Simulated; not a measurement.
# BaZrO3 (Pm-3m): phonons against volume, part 2 of 3

Wanted: mode Grüneisen parameters of BaZrO3 and a free-energy fit over volumes.

DFT LDA, scalar-relativistic, plane waves, PAW; PAW set soft_1.

So far. Step 2 (A first coarse run): The start is under -5.1 GPa at this level and looks like an insulator or semiconductor on this mesh. Step 4 (Tight relaxation): The residual pressure is -0.0018 GPa, small enough for phonons.

### 5. Lattice dynamics at this volume, V/V0 1

Phonons at this volume give one point of F(V, T); meshes stay fixed along the series.

input.yaml reads:

```yaml
crystal:
  lattice:
    - [4.1475192556, 0.0, 0.0]
    - [0.0, 4.1475192556, 0.0]
    - [0.0, 0.0, 4.1475192556]
  atoms:
    - { symbol: Ba, position: [0.0, 0.0, 0.0] }
    - { symbol: Zr, position: [0.5, 0.5, 0.5] }
    - { symbol: O, position: [0.0, 0.5, 0.5] }
    - { symbol: O, position: [0.5, 0.0, 0.5] }
    - { symbol: O, position: [0.5, 0.5, 0.0] }
kpoints:
  mp_grid: { grid: [6, 6, 6] }
hamiltonian:
  xc: lda
  pseudopotentials: { kind: paw, paw: { folder: soft_1 }, xc_functional: pbe }
scf:
  occupations: { method: fixed }
  lower_state_search: "off"
output:
  eigenvalues: true
phonons:
  method: dfpt
  dielectric: true
  rigid_motions: translations
  qmesh: [2, 2, 2]
  temperatures: { t_max: 1000, t_step: 50 }
  qpath:
    path:
      - [[0.0, 0.0, 0.0], [0.0, 0.5, 0.0], [0.5, 0.5, 0.0], [0.0, 0.0, 0.0], [0.5, 0.5, 0.5], [0.0, 0.5, 0.0]]
      - [[0.5, 0.5, 0.0], [0.5, 0.5, 0.5]]
    npoints: 10
```

The run is started by

```bash
dft run input.yaml --threads 18 --pin off --max-ram 92160MiB --backend cuda --events-out ev --progress --plain --runs-dir out --max-vram 78GiB
```

Numbers of over 12 decimals in the logs are rounded to 6 here.

Output:

```text
[...]
Crystal: 5 atoms, lattice volume = 71.345 Å³
Basis set: ecut = 420 eV, 1365 PW (Γ), exchange–correlation on 60×60×60 points (8 copies of the dense FFT grid, shifted against one another)
Bands: 25, of which v1, the nominal top of the filled ones, is band 20 counted from 1 (19 counted from 0)
Symmetry: 48 space group operations
k-points: 80 of 216 (irreducible under 2 space group operations, time reversal used)
[...]
SCF iter   1: F=—  HF=-11532.858312 eV  |F-HF|=—  |Δ(HF+E_count)|=         —  Δρ=5.76e-2  dr2=1.63e0  ethr=3.10e-3  ⟨swp⟩=4.3  Hψ=8710  notcnv=0  defer=184
[...]
SCF iter   2: F=—  HF=-11532.598476 eV  |F-HF|=—  |Δ(HF+E_count)|=   2.60e-1  Δρ=2.38e-2  dr2=3.99e-1  ethr=3.10e-3  ⟨swp⟩=2.3  Hψ=3798  notcnv=0  defer=160
[...]
SCF iter   9: F=-11532.547194 eV  HF=-11532.547194 eV  |F-HF|=4.00e-11  |Δ(HF+E_count)|=  1.35e-10  Δρ=2.63e-7  dr2=5.32e-11  ethr=1.00e-12  ⟨swp⟩=12.6  Hψ=13387  notcnv=0
SCF 1 converged in 9 iterations: F = -11532.547194 eV  dr2 = 5.32e-11
[...]
NSCF: frozen V_eff on 20 k-points, pencils in batches of 32, up to order 100
[...]
NSCF: frozen V_eff on 20 k-points
[...]
DFPT response loops at q = (0, 0, 0) (fractional): preconditioner auto → none (the input reference at scf.mixing.eps_inf says where Resta's filter doesn't serve); β = 0.50; Anderson in place of MSR1; while a model of the screening serves, it and β = 1 on shorter waves in the place of filter and β
[...]
DFPT response loops at Γ: preconditioner auto → none (the input reference at scf.mixing.eps_inf says where Resta's filter doesn't serve); β = 0.50; Broyden in place of MSR1
── the response to a field inside a basis, on 6×6×6 k-points: an SCF that follows is theirs, and a resumed run solves both again ──
[...]
Bands: 21, of which v1, the nominal top of the filled ones, is band 20 counted from 1 (19 counted from 0)
k-points: 10 of 216
[...]
Eigensolver: Dense (10 Hₖ)
SCF iter   1: F=—  HF=-11532.544972 eV  |F-HF|=—  |Δ(HF+E_count)|=         —  Δρ=4.34e-4  dr2=2.43e-5  ethr=1.00e-1
[...]
SCF 1 converged in 4 iterations: F = -11532.544962 eV  dr2 = 8.55e-9
[...]
SCF converged after 9 iterations
[...]
ε∞ (high-frequency dielectric tensor):
        4.909259    -0.000000     0.000000
       -0.000000     4.909259     0.000000
        0.000000     0.000000     4.909259
  ε⁰ (static dielectric tensor: ions relaxed, cell fixed):
       71.160770    -0.000000    -0.000000
       -0.000000    71.160770     0.000000
       -0.000000     0.000000    71.160770
  ε⁰ − ε∞ (ionic part):
       66.251510    -0.000000    -0.000000
       -0.000000    66.251510     0.000000
       -0.000000     0.000000    66.251510
  softest optical mode at Γ: 92.02 cm⁻¹; the repairs (sum rule, projections) moved no ω² at Γ by more than (1.80 cm⁻¹)²
  Born effective charges Z* (e; rows j = field, columns β = displacement):
    site 0:
         2.74621    0.00000   -0.00000
        -0.00000    2.74621   -0.00000
        -0.00000    0.00000    2.74621
    site 1:
         6.09381    0.00000   -0.00000
        -0.00000    6.09381   -0.00000
         0.00000    0.00000    6.09381
    site 2:
        -4.77963    0.00000    0.00000
         0.00000   -2.03020   -0.00000
         0.00000    0.00000   -2.03020
    site 3:
        -2.03020   -0.00000    0.00000
         0.00000   -4.77963    0.00000
         0.00000    0.00000   -2.03020
    site 4:
        -2.03020   -0.00000   -0.00000
        -0.00000   -2.03020   -0.00000
         0.00000    0.00000   -4.77963
  Z* charge neutrality: 9.989e-3 e pre-enforcement
  solved inside a basis spanned on kpoints, on 6×6×6 k-points, its susceptibility summed on 10×10×10: ε∞ is read to err by 1.5e-2, Z* by 3.3e-2 e (field_mesh: kpoints solves on kpoints); Z* is corrected for what the basis lacks
  optical modes at Γ without the LO–TO term, one row a degenerate level:
      ω (cm⁻¹)  modes    IR ((D/Å)²/amu)
         92.02      3            40.5951
        167.80      3             0.0000
        192.04      3            59.5215
        524.91      3            66.3482
  optical modes at Γ + LO–TO along q̂ = [1.0000, 0.0000, 0.0000]:
      ω (cm⁻¹)  modes    IR ((D/Å)²/amu)
         92.02      2            27.0634
        136.38      1             0.1408
        167.80      3             0.0000
        192.04      2            39.6810
        363.26      1             6.4904
        524.91      2            44.2321
        712.90      1            48.8571
  optical modes at Γ + LO–TO along q̂ = [0.0000, 1.0000, 0.0000]:
      ω (cm⁻¹)  modes    IR ((D/Å)²/amu)
         92.02      2            27.0634
        136.38      1             0.1408
        167.80      3             0.0000
        192.04      2            39.6810
        363.26      1             6.4904
        524.91      2            44.2321
        712.90      1            48.8571
  optical modes at Γ + LO–TO along q̂ = [0.0000, 0.0000, 1.0000]:
      ω (cm⁻¹)  modes    IR ((D/Å)²/amu)
         92.02      2            27.0634
        136.38      1             0.1408
        167.80      3             0.0000
        192.04      2            39.6810
        363.26      1             6.4904
        524.91      2            44.2321
        712.90      1            48.8571
--- Phonons (arbitrary-q DFPT): 4 irreducible q on the 2×2×2 mesh ---
  q = [0.0000, 0.0000, 0.0000] (star 1, of the zone-centre solve; hermiticity 1.31e-11, symmetrization 2.84e-13): -0.00 -0.00 0.00 92.02 92.02 92.02 167.80 167.80 167.80 192.04 192.04 192.04 524.91 524.91 524.91
  q = [0.0000, 0.0000, -0.5000] (star 3, 9 solved perturbations in 288 linear systems a pass and spin channel, the states on 40 of 216 k-point pairs; hermiticity 3.87e-11, symmetrization 6.95e-14): 80.02 80.02 115.97 115.97 133.21 191.40 191.40 212.29 226.51 250.61 250.61 421.09 514.10 514.10 742.77
[...]
sum rule: each row above includes the acoustic sum rule's correction from the zone centre's row sums; it moved no ω² by more than (1.80 cm⁻¹)²
  mesh force constants: q→R imaginary residual 1.38e-17; ASR residual 1.911e-4 → 0.000e0 eV/Å²; symmetrization residual 2.842e-14 eV/Å²
  interpolated dispersion: 63 rows × 15 modes
  density of states and harmonic sums: on the 16×16×16 q-mesh, interpolated from the force constants of a 2×2×2 supercell (with the dipole–dipole term)
  largest difference from the sums on the solved wave vectors: F 5.73e-2 eV, S 1.13e-4 and C_V 5.43e-5 eV/K
  zero-point energy: 0.256397 eV/cell   skipped modes (ω ≤ 0): 37, of them read as no rigid motion or as one in doubt: 34 (1.121e-1 modes/cell left out, lowest -82.08 cm⁻¹)   left out of the sums: 7.52e-3 of the cell's modes: C_V's classical limit lies that fraction below 3 k_B per atom; for a crystal, a wire or a layer, F and S can be off by more, and a phonons.interpolated_qmesh denser along its periods is the remedy for the sampling
```

Wall time 7.3 s (1 × NVIDIA GB200 with 18 threads of Arm Neoverse V2, shared host); peak memory 1.8 GiB; 32 s of CPU time.

This step gave:

| Item | Value |
| --- | --- |
| lowest frequency on the path | -82.08 cm⁻¹ |
| point group | m-3m |
| highest frequency | 821.1 cm⁻¹ |

LO-TO term included. Phonon branches along the path, in cm⁻¹:

| point | branch 1 | branch 2 | branch 3 | branch 4 | branch 12 | branch 13 | branch 14 | branch 15 |
| --- | --- | --- | --- | --- | --- | --- | --- | --- |
| Γ | 0 | 0 | 0 | 92 | 363 | 525 | 525 | 713 |
| halfway | 58 | 58 | 108 | 111 | 390 | 520 | 520 | 727 |
| X | 80 | 80 | 116 | 116 | 421 | 514 | 514 | 743 |
| halfway | 77 | 80 | 96 | 125 | 410 | 509 | 554 | 763 |
| M | 17 | 79 | 79 | 80 | 396 | 502 | 579 | 791 |
| halfway | 70 | 71 | 99 | 130 | 394 | 515 | 547 | 739 |
| Γ | 0 | 0 | 0 | 92 | 363 | 525 | 525 | 713 |
| halfway | 82 | 82 | 88 | 134 | 390 | 544 | 544 | 753 |
| R | -82 | -82 | -82 | 98 | 353 | 568 | 568 | 821 |
| halfway | 76 | 90 | 91 | 109 | 397 | 541 | 556 | 778 |
| X | 80 | 80 | 116 | 116 | 421 | 514 | 514 | 743 |
| jump to M | 17 | 79 | 79 | 80 | 396 | 502 | 579 | 791 |
| halfway | -57 | 85 | 85 | 90 | 375 | 542 | 573 | 802 |
| R | -82 | -82 | -82 | 98 | 353 | 568 | 568 | 821 |

Tetrahedra on 16 16 16, mean over bins of 10 cm⁻¹. The phonon density of states by wavenumber; read off at these points:

| wavenumber (cm⁻¹) | phonon density of states (1/cm⁻¹/cell) |
| --- | --- |
| -85 | 2.0e-5 |
| -55 | 0.00137 |
| -25 | 0.00123 |
| 5 | 0.00144 |
| 45 | 0.00623 |
| 75 | 0.0914 |
| 85 | 0.0986 |
| 105 | 0.0303 |
| 135 | 0.0415 |
| 145 | 0.0451 |
| 165 | 0.0343 |
| 195 | 0.0478 |
| 225 | 0.0274 |
| 255 | 0.0406 |
| 265 | 0.0403 |
| 295 | 0.0225 |
| 325 | 0.0183 |
| 355 | 0.00545 |
| 385 | 0.0168 |
| 415 | 0.00967 |
| 445 | 0 |
| 475 | 0 |
| 515 | 0.0369 |
| 525 | 0.0429 |
| 545 | 0.0246 |
| 575 | 0.0101 |
| 605 | 0 |
| 635 | 1.0e-5 |
| 665 | 1.0e-5 |
| 695 | 1.0e-5 |
| 735 | 0.0104 |
| 765 | 0.0128 |
| 795 | 0.00723 |
| 825 | 1.0e-5 |

The modes has structure finer than the step of the table below, so its rows give means over 50 cm⁻¹, whole bins alone (the curve runs from -85.8 to 854 cm⁻¹). Peaks (cm⁻¹: height): Ba 79.6: 0.0837; O 132.8: 0.0313, 162.3: 0.0296, 191.9: 0.0294, 256.9: 0.0248, 398.7: 0.0237, 522.8: 0.0386, 747.3: 0.0141; Zr 150.5: 0.0133, 191.9: 0.0184, 227.3: 0.0148, 262.8: 0.0159, 398.7: 0.00643.

Phonopy on the run's constants, 13x13x13 mesh, Gaussian sigma 6.7 cm⁻¹. The modes by wavenumber; means over each step; values in 1/cm⁻¹/cell:

| wavenumber (cm⁻¹) | Ba | O | Zr |
| --- | --- | --- | --- |
| -50 | 4.5e-6 | 0.00165 | 0 |
| 0 | 7.5e-5 | 8.2e-4 | 4.1e-5 |
| 50 | 0.0145 | 0.00418 | 0.00133 |
| 100 | 0.0414 | 0.0115 | 0.00389 |
| 150 | 0.00141 | 0.0257 | 0.0105 |
| 200 | 6.6e-4 | 0.0225 | 0.0133 |
| 250 | 7.3e-4 | 0.0200 | 0.0131 |
| 300 | 6.2e-4 | 0.0122 | 0.00942 |
| 350 | 3.5e-4 | 0.00851 | 0.00332 |
| 400 | 1.9e-4 | 0.0139 | 0.00397 |
| 450 | 6.4e-7 | 1.4e-4 | 8.5e-5 |
| 500 | 2.2e-6 | 0.0128 | 3.5e-4 |
| 550 | 2.5e-6 | 0.0251 | 2.4e-4 |
| 600 | 0 | 0.00149 | 9.0e-8 |
| 650 | 0 | 0 | 0 |
| 700 | 1.3e-5 | 0.00140 | 1.3e-4 |
| 750 | 3.9e-5 | 0.0120 | 3.3e-4 |
| 800 | 2.3e-6 | 0.00604 | 4.6e-5 |

Born charge (rows field, columns displacement) (e), principal values of the symmetric part by kind of site:

| atom | atoms with these values | low | middle | high | mean |
| --- | --- | --- | --- | --- | --- |
| Ba1 | 1 | 2.75 | 2.75 | 2.75 | 2.75 |
| Zr2 | 1 | 6.09 | 6.09 | 6.09 | 6.09 |
| O3 | 3 | -4.78 | -2.03 | -2.03 | -2.95 |

In full for Zr2:

```
6.09 0.00 0.00
0.00 6.09 0.00
0.00 0.00 6.09
```

ε∞:

```
4.91 0.00 0.00
0.00 4.91 0.00
0.00 0.00 4.91
```

No LO-TO term. Modes at Γ, with each element's share of the kinetic energy:

| mode | frequency (cm⁻¹) | symmetry | Ba % | Zr % | O % |
| --- | --- | --- | --- | --- | --- |
| 1 | 0.0 | T1u | 50 | 33 | 17 |
| 2 | 0.0 | T1u | 50 | 33 | 17 |
| 3 | 0.0 | T1u | 50 | 33 | 17 |
| 4 | 92.0 | T1u | 41 | 8 | 51 |
| 5 | 92.0 | T1u | 41 | 8 | 51 |
| 6 | 92.0 | T1u | 41 | 8 | 51 |
| 7 | 167.8 | T2u | 0 | 0 | 100 |
| 8 | 167.8 | T2u | 0 | 0 | 100 |
| 9 | 167.8 | T2u | 0 | 0 | 100 |
| 10 | 192.0 | T1u | 9 | 57 | 34 |
| 11 | 192.0 | T1u | 9 | 57 | 34 |
| 12 | 192.0 | T1u | 9 | 57 | 34 |
| 13 | 524.9 | T1u | 0 | 3 | 97 |
| 14 | 524.9 | T1u | 0 | 3 | 97 |
| 15 | 524.9 | T1u | 0 | 3 | 97 |

Displacements in mode 6 (92.0 cm⁻¹), the largest set to 1:
```
Ba1 -0.22  0.16  0.47
Zr2  0.12 -0.08 -0.25
O3   0.27 -0.33 -1.00
O4   0.48 -0.19 -1.00
O5   0.48 -0.33 -0.57
```

Displacements in mode 14 (524.9 cm⁻¹), the largest set to 1:
```
Ba1  0.00  0.00 -0.01
Zr2  0.00 -0.01 -0.07
O3   0.00 -0.03 -0.25
O4   0.00  0.13 -0.25
O5   0.00 -0.03  1.00
```

The lowest solved frequency is -82.1 cm⁻¹, so the cell is unstable here and gives no valid free energy.

### 6. A cell at another volume, V/V0 1.015

Symmetry fixes every atom, so a single point at the scaled cell gives the energy and pressure of this member.

The cell differs from the one that the last finished run ended in (a 4.148 → 4.168 Å, b 4.148 → 4.168 Å, c 4.148 → 4.168 Å).

input.yaml, the sections that differ from step 5:

```yaml
crystal:
  lattice:
    - [4.1681540194, 0.0, 0.0]
    - [0.0, 4.1681540194, 0.0]
    - [0.0, 0.0, 4.1681540194]
  atoms:
    - { symbol: Ba, position: [0.0, 0.0, 0.0] }
    - { symbol: Zr, position: [0.5, 0.5, 0.5] }
    - { symbol: O, position: [0.0, 0.5, 0.5] }
    - { symbol: O, position: [0.5, 0.0, 0.5] }
    - { symbol: O, position: [0.5, 0.5, 0.0] }
output:
  forces: true
  stress: true
  eigenvalues: true
# kpoints, hamiltonian, scf: as in step 5
# phonons: removed
```

Output:

```text
[...]
GPU FFT provider: cuFFT
GPU libraries: cuBLAS 13.8.1, cuFFT 12.4.0, cuSOLVER 12.3.2
[...]
Crystal: 5 atoms, lattice volume = 72.415 Å³
Basis set: ecut = 420 eV, 1365 PW (Γ)
Bands: 25, of which v1, the nominal top of the filled ones, is band 20 counted from 1 (19 counted from 0)
Symmetry: 48 space group operations
[...]
k-points: 20 of 216
[...]
GPU buffer pool allocated for 27000 grid points (all kernels)
[...]
SCF iter   1: F=—  HF=-11532.873421 eV  |F-HF|=—  |Δ(HF+E_count)|=         —  Δρ=5.84e-2  dr2=1.72e0  ethr=3.10e-3  ⟨swp⟩=4.3  Hψ=2175  notcnv=0  defer=44
[...]
SCF iter   7: F=-11532.538992 eV  HF=-11532.538992 eV  |F-HF|=6.77e-9  |Δ(HF+E_count)|=   2.73e-7  Δρ=7.02e-6  dr2=3.89e-8  ethr=2.50e-10  ⟨swp⟩=10.4  Hψ=2832  notcnv=0
SCF 1 converged in 7 iterations: F = -11532.538992 eV  dr2 = 3.89e-8
[...]
SCF converged after 7 iterations
Free energy (F): -11532.538992 eV
[...]
Internal energy: -11532.538992 eV  (E = F + TS)
E sigma→0 (E₀):  -11532.538992 eV
Fermi energy:    9.646586 eV
[...]
--- Stress (GPa, compression-positive) ---
       -2.526323      -0.000000       0.000000
       -0.000000      -2.526323       0.000000
        0.000000       0.000000      -2.526323
  P = ⅓ Tr σ = -2.5263 GPa (-25.263 kbar)
--- Band table (eV; the first three rows and the last of 20) ---
  k-point 0: bands = [... 16 lower, 8.6069, 9.4800, 9.4800, 9.4800, 12.8196, 12.8196, 12.8196, 14.2945, ... 1 higher]
  k-point 1: bands = [... 16 lower, 8.4114, 8.8016, 9.3934, 9.3934, 12.9044, 13.4469, 13.4469, 14.7296, ... 1 higher]
  k-point 2: bands = [... 16 lower, 8.0728, 8.0733, 9.2886, 9.2886, 13.0945, 14.7053, 14.7053, 15.6354, ... 1 higher]
  k-point 19: bands = [... 16 lower, 7.1317, 9.6466, 9.6466, 9.6466, 15.7291, 15.7291, 15.7291, 16.7628, ... 1 higher]
```

Wall time 0.85 s (1 × NVIDIA GB200 with 18 threads); peak memory 1.1 GiB.

Numbers from this step:

| Property | Result |
| --- | --- |
| pressure | -2.526 GPa |
| gap on the k-mesh | 3.173 eV |
| volume per atom | 14.48 Å³/atom |

At this level the gap is 3.17 eV on the k-mesh of the self-consistent run, which can miss the band edges.

### 7. Phonons, V/V0 1.015

The same q-mesh and k-mesh are kept at every volume, so that much of their error can cancel in the differences.

Changes to input.yaml since step 6:

```diff
@@ -20,4 +20,13 @@
 output:
-  forces: true
-  stress: true
   eigenvalues: true
+phonons:
+  method: dfpt
+  dielectric: true
+  rigid_motions: translations
+  qmesh: [2, 2, 2]
+  temperatures: { t_max: 1000, t_step: 50 }
+  qpath:
+    path:
+      - [[0.0, 0.0, 0.0], [0.0, 0.5, 0.0], [0.5, 0.5, 0.0], [0.0, 0.0, 0.0], [0.5, 0.5, 0.5], [0.0, 0.5, 0.0]]
+      - [[0.5, 0.5, 0.0], [0.5, 0.5, 0.5]]
+    npoints: 10
```

Output:

```text
[...]
Crystal: 5 atoms, lattice volume = 72.415 Å³
Basis set: ecut = 420 eV, 1365 PW (Γ), exchange–correlation on 60×60×60 points (8 copies of the dense FFT grid, shifted against one another)
Bands: 25, of which v1, the nominal top of the filled ones, is band 20 counted from 1 (19 counted from 0)
Symmetry: 48 space group operations
k-points: 80 of 216 (irreducible under 2 space group operations, time reversal used)
[...]
optical modes at Γ + LO–TO along q̂ = [0.0000, 1.0000, 0.0000]:
      ω (cm⁻¹)  modes    IR ((D/Å)²/amu)
[...]
optical modes at Γ + LO–TO along q̂ = [0.0000, 0.0000, 1.0000]:
      ω (cm⁻¹)  modes    IR ((D/Å)²/amu)
[...]
191.15      2            43.0681
        363.64      1             6.0723
        504.95      2            40.8717
        694.47      1            49.2628
--- Phonons (arbitrary-q DFPT): 4 irreducible q on the 2×2×2 mesh ---
[...]
interpolated dispersion: 63 rows × 15 modes
[...]
[key lines of the parts left out:]
SCF converged after 9 iterations
```

The job ended after 7.3 s (1 × NVIDIA GB200 with 18 threads; peak memory 1.7 GiB; 33 s of CPU time).

The lowest solved frequency is -72.2 cm⁻¹, so the cell is unstable here and gives no valid free energy. The highest zone-centre mode (no LO–TO term) moved by -3.8 % for a volume change of +1.5 %.

### 8. Single point at a scaled cell, V/V0 0.985

Symmetry fixes every atom, so a single point at the scaled cell gives the energy and pressure of this member.

The cell differs from the one that the last finished run ended in (a 4.168 → 4.127 Å, b 4.168 → 4.127 Å, c 4.168 → 4.127 Å).

input.yaml, the sections that differ from step 7:

```yaml
crystal:
  lattice:
    - [4.1266770985, 0.0, 0.0]
    - [0.0, 4.1266770985, 0.0]
    - [0.0, 0.0, 4.1266770985]
  atoms:
    - { symbol: Ba, position: [0.0, 0.0, 0.0] }
    - { symbol: Zr, position: [0.5, 0.5, 0.5] }
    - { symbol: O, position: [0.0, 0.5, 0.5] }
    - { symbol: O, position: [0.5, 0.0, 0.5] }
    - { symbol: O, position: [0.5, 0.5, 0.0] }
output:
  forces: true
  stress: true
  eigenvalues: true
# kpoints, hamiltonian, scf: as in step 7
# phonons: removed
```

Output:

```text
[...]
GPU FFT provider: cuFFT
GPU libraries: cuBLAS 13.8.1, cuFFT 12.4.0, cuSOLVER 12.3.2
[...]
Crystal: 5 atoms, lattice volume = 70.275 Å³
Basis set: ecut = 420 eV, 1357 PW (Γ)
Bands: 25, of which v1, the nominal top of the filled ones, is band 20 counted from 1 (19 counted from 0)
Symmetry: 48 space group operations
[...]
k-points: 20 of 216
[...]
k-point 0: bands = [... 16 lower, 8.9659, 9.9305, 9.9305, 9.9305, 13.2895, 13.2895, 13.2895, 14.7420, ... 1 higher]
  k-point 1: bands = [... 16 lower, 8.7612, 9.2149, 9.8471, 9.8471, 13.3786, 13.9450, 13.9450, 15.1958, ... 1 higher]
  k-point 2: bands = [... 16 lower, 8.4063, 8.4600, 9.7494, 9.7494, 13.5792, 15.2658, 15.2658, 16.1396, ... 1 higher]
  k-point 19: bands = [... 16 lower, 7.5351, 10.0525, 10.0525, 10.0525, 16.2621, 16.2621, 16.2621, 17.4297, ... 1 higher]
[key lines of the parts left out:]
SCF converged after 7 iterations
Free energy (F): -11532.538280 eV
Fermi energy:    10.052476 eV
P = ⅓ Tr σ = 2.7343 GPa (27.343 kbar)
```

Elapsed: 0.8 s, on 1 × NVIDIA GB200 with 18 threads; peak memory 1.1 GiB; 1.6 s of CPU time.

The run ends at a pressure of 2.73 GPa.

### 9. Phonons, V/V0 0.985

The same q-mesh and k-mesh are kept at every volume, so that much of their error can cancel in the differences.

Changes to input.yaml since step 8:

```diff
@@ -20,4 +20,13 @@
 output:
-  forces: true
-  stress: true
   eigenvalues: true
+phonons:
+  method: dfpt
+  dielectric: true
+  rigid_motions: translations
+  qmesh: [2, 2, 2]
+  temperatures: { t_max: 1000, t_step: 50 }
+  qpath:
+    path:
+      - [[0.0, 0.0, 0.0], [0.0, 0.5, 0.0], [0.5, 0.5, 0.0], [0.0, 0.0, 0.0], [0.5, 0.5, 0.5], [0.0, 0.5, 0.0]]
+      - [[0.5, 0.5, 0.0], [0.5, 0.5, 0.5]]
+    npoints: 10
```

Output:

```text
[...]
Crystal: 5 atoms, lattice volume = 70.275 Å³
Basis set: ecut = 420 eV, 1357 PW (Γ), exchange–correlation on 60×60×60 points (8 copies of the dense FFT grid, shifted against one another)
Bands: 25, of which v1, the nominal top of the filled ones, is band 20 counted from 1 (19 counted from 0)
Symmetry: 48 space group operations
k-points: 80 of 216 (irreducible under 2 space group operations, time reversal used)
[...]
optical modes at Γ + LO–TO along q̂ = [0.0000, 1.0000, 0.0000]:
      ω (cm⁻¹)  modes    IR ((D/Å)²/amu)
[...]
optical modes at Γ + LO–TO along q̂ = [0.0000, 0.0000, 1.0000]:
      ω (cm⁻¹)  modes    IR ((D/Å)²/amu)
[...]
191.32      2            36.1076
        362.62      1             6.9067
        545.67      2            47.2327
        731.81      1            48.4730
--- Phonons (arbitrary-q DFPT): 4 irreducible q on the 2×2×2 mesh ---
[...]
interpolated dispersion: 63 rows × 15 modes
[...]
[key lines of the parts left out:]
SCF converged after 9 iterations
```

Run time: 7 s. Hardware: 1 × NVIDIA GB200 with 18 threads; peak memory 1.8 GiB.

The lowest solved frequency is -91.4 cm⁻¹, so the cell is unstable here and gives no valid free energy. The highest zone-centre mode (no LO–TO term) moved by +4.0 % for a volume change of -1.5 %.

(Part 2 of 3 ends here.)

[Logs are printed without paths, hosts, clocks, repeated set-up lines and the standing remarks that a program may print on its own settings, such as how far it seeks lower states.]

[Hosts, paths, dates, database ids (printed as entryN), source tags and the programs' standing remarks are cut or masked in the printed files.]

[A step with changed settings may run another functional than the one named; its input shows which.]

[Of the runs on displaced cells, only some may be shown.]
